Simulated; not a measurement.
**SnH2C (chair-type functionalised monolayer): band edges against the vacuum level**

Wanted: ionisation potential and electron affinity of SnH2C (chair-type functionalised monolayer) from density functionals and G0W0.

Main program and level: unnamed code; density functionals and G0W0, plane waves, PAW, Coulomb interaction cut off across the vacuum.

## 1. Starting point

The cell holds 4 atoms: 1 C, 1 Sn and 2 H. Cell: a = 3.605 Å, b = 3.605 Å, c = 30.200 Å, α = 90.0°, β = 90.0°, γ = 120.0°. Vacuum lies along c.

The structure was relaxed with PBE. The runs that relaxed it are not among those shown. The Coulomb interaction is cut off across the vacuum.

## 2. PBE, 6×6×1 mesh

Levels along a band path, at the cheap level, show where the edges lie and whether the meshes to come will hold them.

This step: DFT, PBE, plane waves, PAW; PAW set soft_1.

The input, input.yaml:

```yaml
crystal:
  lattice:
    - [3.6052135561, 0.0, 0.0]
    - [-1.8026067781, 3.1222065257, 0.0]
    - [0.0, 0.0, 30.2]
  atoms:
    - { symbol: C, position: [0.3333333333, 0.6666666667, 0.5214790811] }
    - { symbol: Sn, position: [0.6666666667, 0.3333333333, 0.4994250545] }
    - { symbol: H, position: [0.3333333333, 0.6666666667, 0.5579564169] }
    - { symbol: H, position: [0.6666666667, 0.3333333333, 0.4420435831] }
  periodic: [true, true, false]
kpoints:
  mp_grid: { grid: [6, 6, 1] }
  band_path:
    path:
      - [0, 0, 0]
      - [0.5, 0, 0]
      - [0.3333333333333, 0.3333333333333, 0]
      - [0, 0, 0]
    npoints: 10
hamiltonian:
  xc: pbe
  pseudopotentials: { kind: paw, paw: { folder: soft_1 } }
scf:
  occupations: { method: fermi_dirac, width: 0.02 }
  n_extra_bands: 5
output:
  eigenvalues: true
  forces: true
  stress: true
  write_density: true
  write_potential: true
  elf: true
  volumetric_format: npy
```

Run with:

```sh
$ dft run input.yaml --threads 4 --pin off --max-ram 17510MiB --backend cpu --events-out ev --progress --plain --runs-dir out
```

Numbers of over 12 decimals in the logs are rounded to 6 here.

The log of the run:

```text
scf.n_extra_bands = 5 over 10 filled bands (N_el = 20.0): the run solves 15 bands
Engine: dft, aarch64-unknown-linux-gnu
Pseudopotentials: kind: paw
Pseudopotential: C, paw, valence charge 4, recommended cutoff 420 eV (normal), soft_1/C.paw
Pseudopotential: Sn, paw, valence charge 14, recommended cutoff 420 eV (normal), soft_1/Sn.paw
Pseudopotential: H, paw, valence charge 1, recommended cutoff 420 eV (normal), soft_1/H.paw
Functional definition: PBE
  parameter kappa = 0.804
  parameter beta = 0.066725
  exchange = pbe_x(kappa = kappa, mu = beta*pi^2/3)
  correlation = pbe_c(beta = beta)
Crystal: 4 atoms, lattice volume = 339.938 Å³
Basis set: ecut = 420 eV, 6557 PW (Γ), exchange–correlation on 50×50×432 points (8 copies of the dense FFT grid, shifted against one another)
Bands: 15, of which v1, the nominal top of the filled ones, is band 10 counted from 1 (9 counted from 0)
Symmetry: 6 space group operations
Space group: P3m1 (ITA 156), of the structure as read, at distance tolerance 7.0e-5 Å
k-points: 7 of 36 (time reversal used)
Non-local potential: C, projectors of the file, l = 0: 2, l = 1: 2, l = 2: 1
Non-local potential: Sn, projectors of the file, l = 0: 2, l = 1: 2, l = 2: 2, l = 3: 1
Non-local potential: H, projectors of the file, l = 0: 2, l = 1: 1
PAW form: soft (Blöchl's): semilocal exchange-correlation on the pseudo side does not see the compensation charge
PAW one-centre angular grid: C, 110 points (default); XC on 64 Gauss nodes
PAW one-centre angular grid: Sn, 590 points (default); XC on 64 Gauss nodes
PAW one-centre angular grid: H, 110 points (default); XC on 64 Gauss nodes
Initial density: superposition of atomic densities (neutral atoms: chi_scale 0, normalization atom)
Initial wavefunctions: pseudopotential atomic-orbital guess
Functional: x = pbe(κ = 0.804, μ = 0.219515), c = pbe(β = 0.066725)
SCF iter   1: F=—  HF=-6308.277735 eV  |F-HF|=—  |Δ(HF+E_count)|=         —  Δρ=4.23e-2  dr2=9.16e0  ethr=3.10e-3  ⟨swp⟩=12.3  Hψ=953  notcnv=0
preconditioner: auto → none  [insulator: Δε(μ)=3.742 eV  Ē_g=18.667 eV  σ=0.020 eV  W_gap=1.00  n_scr=16 (ndim 8)  ℏωp=9.0 eV  f_vac=0.783  D(μ)=0.00/eV (n_scr^D=0)  ε∞_Penn≈1.2]
SCF iter   2: F=—  HF=-6306.413217 eV  |F-HF|=—  |Δ(HF+E_count)|=    1.86e0  Δρ=2.59e-2  dr2=3.33e0  ethr=3.10e-3  ⟨swp⟩=5.9  Hψ=402  notcnv=0  defer=7
SCF iter   3: F=—  HF=-6305.738587 eV  |F-HF|=—  |Δ(HF+E_count)|=   6.75e-1  Δρ=8.39e-3  dr2=4.98e-1  ethr=3.10e-3  ⟨swp⟩=4.9  Hψ=332  notcnv=0  defer=7
SCF iter   4: F=—  HF=-6305.641528 eV  |F-HF|=—  |Δ(HF+E_count)|=   9.71e-2  Δρ=4.31e-3  dr2=6.72e-2  ethr=2.49e-3  ⟨swp⟩=3.7  Hψ=242  notcnv=0  defer=6
SCF iter   5: F=—  HF=-6305.628161 eV  |F-HF|=—  |Δ(HF+E_count)|=   1.34e-2  Δρ=1.35e-3  dr2=5.27e-3  ethr=3.36e-4  ⟨swp⟩=4.3  Hψ=192  notcnv=0  defer=7
SCF iter   6: F=—  HF=-6305.627928 eV  |F-HF|=—  |Δ(HF+E_count)|=   2.33e-4  Δρ=2.56e-4  dr2=9.64e-5  ethr=2.63e-5  ⟨swp⟩=3.4  Hψ=232  notcnv=0  defer=7
SCF iter   7: F=—  HF=-6305.628075 eV  |F-HF|=—  |Δ(HF+E_count)|=   1.47e-4  Δρ=7.76e-5  dr2=8.94e-6  ethr=4.82e-7  ⟨swp⟩=3.0  Hψ=198  notcnv=0  defer=7
SCF iter   8: F=—  HF=-6305.628085 eV  |F-HF|=—  |Δ(HF+E_count)|=   9.68e-6  Δρ=1.04e-5  dr2=5.09e-7  ethr=4.47e-8  ⟨swp⟩=2.7  Hψ=171  notcnv=0  defer=7
SCF iter   9: F=-6305.628085 eV  HF=-6305.628085 eV  |F-HF|=2.15e-9  |Δ(HF+E_count)|=   1.39e-9  Δρ=2.56e-6  dr2=2.42e-8  ethr=5.00e-10  ⟨swp⟩=25.1  Hψ=1283  notcnv=0
SCF 1 converged in 9 iterations: F = -6305.628085 eV  dr2 = 2.42e-8
[...]
NSCF: frozen V_eff on 31 k-points
WARN: The output density's exchange-correlation potential varies sharply where the density is thin. Do not read a vacuum level from v_tot or v_xc, or from such a field of the output density. On a cell that repeats whose density bears no net charge and no dipole along the vacuum's axis use v_es (v_loc + v_h of the components); under efield.dipole_correction with no amplitude use v_es + v_field, which holds any externa [...]
SCF converged after 9 iterations
Free energy (F): -6305.628085 eV
Harris-Foulkes:  -6305.628085 eV  (|F-HF|=2.15e-9)
Internal energy: -6305.628085 eV  (E = F + TS)
E sigma→0 (E₀):  -6305.628085 eV
Fermi energy:    -3.822341 eV
--- Per-component energies (eV) ---
  E_band       = -352.202923
  E_kinetic    = 280.331835
  E_local      = -22663.651915  (includes V_loc(G=0)·N_el)
  E_nonlocal   = 169.675865
  E_hartree    = 11178.117807
  E_xc         = -189.168609
  E_vxc        = -159.283756  (∫ρ·V_xc dr)
  E_paw        = -4472.473475  (= ΣΔE_a)
  E_vpaw       = -335.514874  (= ΣTr[D̂ρ^β])
  E_aug_tail   = -0.001720  (compensation charges beyond the density's cutoff)
  E_ewald      = 9391.542128
  E_smearing   = -0.000000  (= −TS)
  E_closure    = -0.000000  (closes the sum)
  Σ components = -6305.628085   (vs F -6305.628085, Δ=0.00e0)
--- Forces (eV/Å), atoms counted from 1 ---
  atom   1  C      0.00000000     0.00000000    -0.00163767
  atom   2  Sn    -0.00000000    -0.00000000     0.00153635
  atom   3  H     -0.00000000    -0.00000000     0.00073157
  atom   4  H      0.00000000     0.00000000    -0.00067439
  max |Σ_I F_I| component: 4.41e-5 eV/Å
--- 2D stress c σ (N/m, compression-positive) ---
       -0.005236      -0.000000       0.000000
       -0.000000      -0.005236       0.000000
        0.000000       0.000000       0.000000
  P = ½ c Tr σ = -0.0052 N/m
--- Band table (eV; the first three rows and the last of 7) ---
  k-point 0: bands = [... 6 lower, -11.6384, -7.2255, -4.9086, -4.9086, -2.7499, -1.0765 (-1.0781°), -0.2755, -0.0971, ... 1 higher]
  k-point 1: bands = [... 6 lower, -11.4990, -7.2448, -6.5981, -5.3748, -1.6458 (-1.6458°), -0.6231 (-0.6246°), 0.0707, 0.1962, ... 1 higher]
  k-point 2: bands = [... 6 lower, -11.4217, -8.6963, -7.1566, -6.1307, -1.4753, 0.0181 (0.0181°), 0.3713 (0.3711°), 1.2948, ... 1 higher]
  k-point 6: bands = [... 6 lower, -11.6433, -8.8273, -8.5146, -7.1683, -0.0972, 0.8181, 1.0333, 1.7833, ... 1 higher]
  ° read free of the cell's end (the report's vacuum.weakly_bound_levels)
```

It took 4.1 s on 4 threads of Arm Neoverse V1, shared host; peak memory 0.53 GiB; 15 s of CPU time.

This step gave:

```
filled bands                    : 10
gap                             : 2.159 eV
valence top at                  : Γ
conduction bottom at            : Γ
least direct gap                : 2.159 eV
cell height                     : 30.20 Å
thickness between outer atoms   : 3.501 Å
ionisation potential (top face) : 4.208 eV
electron affinity (top face)    : 2.050 eV
```

The gap is direct, at Γ.

The planar mean of the electrostatic potential energy by height above the sheet's middle:

```csv
height above the sheet's middle (Å),planar mean of the electrostatic potential energy (eV)
-8,0.700
-7,0.700
-6,0.700
-5,0.700
-4,0.696
-3,0.614
-2,-1.22
-1,-4.26
0,-10.9
1,-8.28
2,-2.23
3,-0.757
4,-0.703
5,-0.700
6,-0.700
7,-0.700
8,-0.700
```

## 3. r2SCAN, 9×9×1 mesh

r2SCAN sits between gradient functionals and hybrids in what it does to gaps, at little more than semilocal cost.

This step: DFT, r2SCAN, plane waves, PAW; PAW set soft_1.

The input, input.yaml:

```yaml
crystal:
  lattice:
    - [3.6052135561, 0.0, 0.0]
    - [-1.8026067781, 3.1222065257, 0.0]
    - [0.0, 0.0, 30.2]
  atoms:
    - { symbol: C, position: [0.3333333333, 0.6666666667, 0.5214790811] }
    - { symbol: Sn, position: [0.6666666667, 0.3333333333, 0.4994250545] }
    - { symbol: H, position: [0.3333333333, 0.6666666667, 0.5579564169] }
    - { symbol: H, position: [0.6666666667, 0.3333333333, 0.4420435831] }
  periodic: [true, true, false]
kpoints:
  mp_grid: { grid: [9, 9, 1] }
  band_path:
    path: [[0.0, 0.0, 0.0], [0.5, 0.0, 0.0], [0.3333333333, 0.3333333333, 0.0]]
    npoints: 1
hamiltonian:
  xc: r2scan
  pseudopotentials: { kind: paw, paw: { folder: soft_1 } }
scf:
  occupations: { method: fixed }
  n_extra_bands: 5
output:
  eigenvalues: true
  forces: true
  stress: true
```

The log of the run:

```text
[...]
Crystal: 4 atoms, lattice volume = 339.938 Å³
Basis set: ecut = 500 eV, 8739 PW (Γ), exchange–correlation on 108×108×900 points (64 copies of the dense FFT grid, shifted against one another)
Bands: 15, of which v1, the nominal top of the filled ones, is band 10 counted from 1 (9 counted from 0)
Symmetry: 6 space group operations
[...]
k-points: 12 of 81 (time reversal used)
[...]
SCF iter   1: F=—  HF=-6323.129247 eV  |F-HF|=—  |Δ(HF+E_count)|=         —  Δρ=3.96e-2  dr2=8.02e0  dr2_τ=5.73e-1  ethr=3.10e-3  ⟨swp⟩=7.0  Hψ=1080  notcnv=0  defer=32
[...]
SCF iter   9: F=-6320.967535 eV  HF=-6320.967535 eV  |F-HF|=2.73e-10  |Δ(HF+E_count)|=   6.78e-8  Δρ=3.34e-6  dr2=2.55e-8  dr2_τ=9.06e-10  ethr=5.00e-10  ⟨swp⟩=19.3  Hψ=1845  notcnv=0
SCF 1 converged in 9 iterations: F = -6320.967535 eV  dr2 = 2.55e-8
[...]
NSCF: frozen V_eff on 3 k-points
SCF converged after 9 iterations
Free energy (F): -6320.967535 eV
[...]
Internal energy: -6320.967535 eV  (E = F + TS)
E sigma→0 (E₀):  -6320.967535 eV
Fermi energy:    -5.066660 eV
[...]
--- Forces (eV/Å), atoms counted from 1 ---
  atom   1  C      0.00000000     0.00000000     0.03706228
  atom   2  Sn    -0.00000000    -0.00000000    -0.00177476
  atom   3  H      0.00000000    -0.00000000    -0.19367930
  atom   4  H      0.00000000     0.00000000     0.15840657
  max |Σ_I F_I| component: 1.48e-5 eV/Å
--- 2D stress c σ (N/m, compression-positive) ---
       -0.980891       0.000000       0.000000
        0.000000      -0.980891       0.000000
        0.000000       0.000000       0.000000
  P = ½ c Tr σ = -0.9809 N/m
--- Band table (eV; the first three rows and the last of 12) ---
  k-point 0: bands = [... 6 lower, -12.0764, -7.5390, -5.0667, -5.0667, -2.5876 (-2.5876°), -0.7416 (-0.7644°), -0.1585, 0.4179, ... 1 higher]
  k-point 1: bands = [... 6 lower, -12.0040, -7.5370, -6.0488, -5.3056, -1.8392 (-1.8392°), -0.5334 (-0.5598°), 0.0269, 0.5471, ... 1 higher]
  k-point 2: bands = [... 6 lower, -11.8458, -7.8473, -7.3292, -5.8353, -1.1666 (-1.1666°), -0.0409 (-0.0511°), 0.4277, 0.6105, ... 1 higher]
  k-point 11: bands = [... 6 lower, -11.9886, -9.1955, -8.8041, -7.4803, 0.0880, 1.1477, 1.3021, 2.1454, ... 1 higher]
  ° read free of the cell's end (the report's vacuum.weakly_bound_levels)
```

Elapsed: 8.9 s, on 4 threads; peak memory 1.1 GiB.

This step gave:

```
gap                             : 2.479 eV
valence top at                  : Γ
conduction bottom at            : Γ
least direct gap                : 2.479 eV
cell height                     : 30.20 Å
thickness between outer atoms   : 3.501 Å
ionisation potential (top face) : 4.352 eV
electron affinity (top face)    : 1.873 eV
```

The gap stands +0.32 eV against PBE.

## 4. HSE06, 6×6×1 mesh

The screened hybrid is the usual rung above semilocal functionals: a quarter of exact exchange, cut off beyond a few ångström.

This step: DFT, HSE06, plane waves, PAW; PAW set soft_1.

input.yaml, as its differences from that of step 3:

```diff
@@ -12,3 +12,3 @@
 kpoints:
-  mp_grid: { grid: [9, 9, 1] }
+  mp_grid: { grid: [6, 6, 1] }
   band_path:
@@ -17,3 +17,3 @@
 hamiltonian:
-  xc: r2scan
+  xc: hse06
   pseudopotentials: { kind: paw, paw: { folder: soft_1 } }
@@ -22,5 +22,8 @@
   n_extra_bands: 5
+  convergence: { dr2_threshold: 1.0e-10 }
 output:
   eigenvalues: true
-  forces: true
-  stress: true
+  write_density: true
+  write_potential: true
+  elf: true
+  volumetric_format: npy
```

The log of the run:

```text
[...]
davidson cushion auto → on  (no smearing: the cushion is to keep the highest requested band from converging to the state above it; pin scf.eigensolver.cushion to override)
Crystal: 4 atoms, lattice volume = 339.938 Å³
Basis set: ecut = 420 eV, 6557 PW (Γ)
Bands: 15, of which v1, the nominal top of the filled ones, is band 10 counted from 1 (9 counted from 0)
Symmetry: 6 space group operations
[...]
k-points: 7 of 36 (time reversal used)
[...]
k-point 0: bands = [... 6 lower, -12.8069, -8.0325, -5.4037, -5.4037, -2.3593, -0.9047, -0.2623, 0.1356, ... 1 higher]
  k-point 1: bands = [... 6 lower, -12.6502, -8.0566, -7.2118, -5.9152, -1.2818, -0.3579, 0.1471, 0.4346, ... 1 higher]
  k-point 2: bands = [... 6 lower, -12.5356, -9.5914, -7.9409, -6.7491, -1.0896, 0.4046, 0.7287, 1.3506, ... 1 higher]
  k-point 6: bands = [... 6 lower, -12.7117, -9.8023, -9.3429, -7.9351, 0.2883, 1.4298, 1.4902, 2.4648, ... 1 higher]
  the weakly bound empty levels are not read free of the cell's end (exact_exchange)
[key lines of the parts left out:]
Free energy (F): -6309.872047 eV
Fermi energy:    -5.403746 eV
```

Elapsed: 73 s, on 4 threads; peak memory 4.2 GiB; 4.6 min of CPU time.

This step gave:

```yaml
gap: 3.044 eV
valence_top_at: Γ
conduction_bottom_at: Γ
least_direct_gap: 3.044 eV
ionisation_potential_top_face: 4.690 eV
electron_affinity_top_face: 1.645 eV
```

The gap stands +0.89 eV against PBE.

## 5. PBE0, 6×6×1 mesh

PBE0 differs from HSE06 by long-range exchange, so the pair shows what that tail is worth.

This step: DFT, PBE0, plane waves, PAW; PAW set soft_1.

input.yaml, as its differences from that of step 4:

```diff
@@ -17,3 +17,3 @@
 hamiltonian:
-  xc: hse06
+  xc: pbe0
   pseudopotentials: { kind: paw, paw: { folder: soft_1 } }
@@ -22,8 +22,3 @@
   n_extra_bands: 5
-  convergence: { dr2_threshold: 1.0e-10 }
 output:
   eigenvalues: true
-  write_density: true
-  write_potential: true
-  elf: true
-  volumetric_format: npy
```

The log of the run:

```text
[...]
Crystal: 4 atoms, lattice volume = 339.938 Å³
Basis set: ecut = 420 eV, 6557 PW (Γ)
Bands: 15, of which v1, the nominal top of the filled ones, is band 10 counted from 1 (9 counted from 0)
Symmetry: 6 space group operations
[...]
k-points: 7 of 36 (time reversal used)
[...]
k-point 0: bands = [... 6 lower, -13.2324, -8.4324, -5.7596, -5.7596, -2.0319, -0.7331, -0.1645, 0.3908, ... 1 higher]
  k-point 1: bands = [... 6 lower, -13.0739, -8.4535, -7.5957, -6.2783, -0.9653, -0.1722, 0.2778, 0.7062, ... 1 higher]
  k-point 2: bands = [... 6 lower, -12.9578, -10.0002, -8.3384, -7.1236, -0.7425, 0.6890, 1.0368, 1.4331, ... 1 higher]
  k-point 6: bands = [... 6 lower, -13.1367, -10.2055, -9.7579, -8.3310, 0.6465, 1.8042, 1.8588, 2.8475, ... 1 higher]
  the weakly bound empty levels are not read free of the cell's end (exact_exchange)
[key lines of the parts left out:]
Free energy (F): -6309.195333 eV
Fermi energy:    -5.759575 eV
```

Wall time 75 s (4 threads); peak memory 4.2 GiB.

Numbers from this step:

| Item | Value |
| --- | --- |
| gap | 3.728 eV |
| valence top at | Γ |
| conduction bottom at | Γ |
| least direct gap | 3.728 eV |
| ionisation potential (top face) | 5.045 eV |
| electron affinity (top face) | 1.317 eV |

The gap stands +1.57 eV against PBE.

(Part 1 of 2 ends here.)

[Paths, hosts, dates, memory and timing lines, banners, echoed tables and standing remarks are left out of the program output.]

[Logs are printed without paths, hosts, clocks, repeated set-up lines and the standing remarks that a program may print on its own settings, such as how far it seeks lower states.]

[Runs of the session that timed out or met a known fault of the program may be left out.]

[Cells called generated may have been cut or substituted from an entry of the Crystallography Open Database or the Materials Project.]

[Hosts, paths, dates, database ids (printed as entryN), source tags and the programs' standing remarks are cut or masked in the printed files.]
